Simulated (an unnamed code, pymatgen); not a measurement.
# Powder pattern of ScCd2Si2

Space group I4/mmm (no. 139), a = 4.0653 Å, c = 12.1867 Å.

| site | atom | x | y | z |
| --- | --- | --- | --- | --- |
| 4d | Cd | 1/2 | 0 | 1/4 |
| 2a | Sc | 0 | 0 | 0 |
| 4e | Si | 0 | 0 | 0.4059 |

The structure is made up (other elements in a known structure type) and was relaxed with DFT (PBE) in that symmetry; it need not be stable.

Give the powder pattern for X-rays of λ = 0.4592 Å, 2θ from 1° to 25° (lines of intensity 2 or more; no thermal factor).

```csv
2θ (°),d (Å),I,hkl
4.319,6.0934,53.0,002
8.644,3.0467,23.3,004
9.162,2.8746,11.8,110
9.166,2.8735,4.8,103
10.133,2.5998,100.0,112
12.609,2.0908,32.4,114
12.612,2.0904,6.2,105
12.972,2.0326,31.8,200
12.981,2.0311,8.2,006
13.678,1.9282,13.7,202
15.608,1.6909,18.4,204
15.912,1.6588,15.7,116
17.337,1.5233,4.6,008
18.130,1.4573,4.2,215
18.384,1.4373,11.2,220
18.391,1.4368,11.9,206
18.893,1.3989,5.2,222
19.643,1.3460,5.9,118
20.347,1.2999,8.0,224
20.576,1.2856,2.4,310
21.035,1.2579,23.3,312
21.713,1.2190,9.1,208
22.355,1.1844,11.8,314
22.571,1.1733,6.3,226
23.616,1.1220,9.8,1 1 10
24.405,1.0863,7.8,316
```

The strongest lines are 112 at 10.13°, 002 at 4.32° and 114 at 12.61°. These are simulated lines (pymatgen; kinematic powder X-ray diffraction, neutral independent atoms without anomalous dispersion, Lorentz-polarisation factor of an unpolarised beam without monochromator).

Intensity goes as |F|² × multiplicity × Lorentz-polarisation factor, with F = Σ f exp(−B s²) × Σ exp 2πi(hx + ky + lz) over the elements, s = sin θ/λ (f in electrons):

| hkl | s (Å⁻¹) | Cd: f·T × phase sum | Sc: f·T × phase sum | Si: f·T × phase sum | abs F | m | LP | I |
| --- | --- | --- | --- | --- | --- | --- | --- | --- |
| 112 | 0.192 | 39.41 × (4.00) | 15.36 × (2.00) | 9.83 × (1.51) | 203.3 | 8 | 253.5 | 100.0 |
| 110 | 0.174 | 40.51 × (-4.00) | 15.92 × (2.00) | 10.22 × (4.00) | 89.3 | 4 | 310.5 | 11.8 |
| 204 | 0.296 | 33.43 × (4.00) | 12.52 × (2.00) | 8.25 × (-2.85) | 135.2 | 8 | 105.5 | 18.4 |

For 112, |F| is 89 % of what all atoms in phase would give; for 110 it is 38 %.

Predict the lines for Cu Kα (mean) X-rays, λ = 1.54184 Å, 5° to 80° (lines of intensity 1 or more), with isotropic B of 0.47 Å² (Cd), 0.81 Å² (Sc) and 0.92 Å² (Si).

| 2θ (°) | d (Å) | I | hkl |
| --- | --- | --- | --- |
| 14.537 | 6.0934 | 60.5 | 002 |
| 29.314 | 3.0467 | 24.4 | 004 |
| 31.113 | 2.8746 | 12.5 | 110 |
| 31.125 | 2.8735 | 4.8 | 103 |
| 34.499 | 2.5998 | 100.0 | 112 |
| 43.273 | 2.0908 | 30.1 | 114 |
| 43.282 | 2.0904 | 5.5 | 105 |
| 44.577 | 2.0326 | 28.8 | 200 |
| 44.612 | 2.0311 | 7.5 | 006 |
| 47.133 | 1.9282 | 12.5 | 202 |
| 54.250 | 1.6909 | 15.4 | 204 |
| 55.365 | 1.6594 | 1.5 | 213 |
| 55.387 | 1.6588 | 13.0 | 116 |
| 57.594 | 1.6004 | 1.2 | 107 |
| 60.805 | 1.5233 | 3.6 | 008 |
| 63.877 | 1.4573 | 3.0 | 215 |
| 64.874 | 1.4373 | 8.3 | 220 |
| 64.901 | 1.4368 | 9.0 | 206 |
| 66.884 | 1.3989 | 4.0 | 222 |
| 69.883 | 1.3460 | 4.4 | 118 |
| 72.749 | 1.2999 | 5.8 | 224 |
| 73.694 | 1.2856 | 1.9 | 310 |
| 75.596 | 1.2579 | 16.2 | 312 |
| 78.458 | 1.2190 | 6.3 | 208 |

The strongest lines are 112 at 34.50°, 002 at 14.54° and 114 at 43.27°. These are simulated lines (pymatgen; kinematic powder X-ray diffraction, neutral independent atoms without anomalous dispersion, Lorentz-polarisation factor of an unpolarised beam without monochromator).

Intensity goes as |F|² × multiplicity × Lorentz-polarisation factor, with F = Σ f exp(−B s²) × Σ exp 2πi(hx + ky + lz) over the elements, s = sin θ/λ (f in electrons):

| hkl | s (Å⁻¹) | Cd: f·T × phase sum | Sc: f·T × phase sum | Si: f·T × phase sum | abs F | m | LP | I |
| --- | --- | --- | --- | --- | --- | --- | --- | --- |
| 112 | 0.192 | 38.73 × (4.00) | 14.90 × (2.00) | 9.50 × (1.51) | 199.1 | 8 | 20.0 | 100.0 |
| 110 | 0.174 | 39.94 × (-4.00) | 15.53 × (2.00) | 9.94 × (4.00) | 88.9 | 4 | 25.0 | 12.5 |
| 213 | 0.301 | 31.74 × (0.00) | 11.51 × (2.00) | 7.53 × (0.81) | 29.1 | 16 | 6.9 | 1.5 |

For 112, |F| is 89 % of what all atoms in phase would give; for 213 it is 16 %.

Wall times of the underlying runs (ScCd2Si2), all on 4 threads of Arm Neoverse V2, shared host:

| program | run | level | atoms | k-mesh | cutoff | runs | wall time |
| --- | --- | --- | --- | --- | --- | --- | --- |
| pymatgen | X-ray powder pattern | – | – | – | – | 2 | 1.2 s each |
| unnamed code | cell relaxation | PBE | 5 | 9×9×9 | 420 eV | 1 | 25 s |

[Logs are printed without paths, hosts, clocks, repeated set-up lines and the standing remarks that a program may print on its own settings, such as how far it seeks lower states.]

[A formula made up here can match a known compound.]
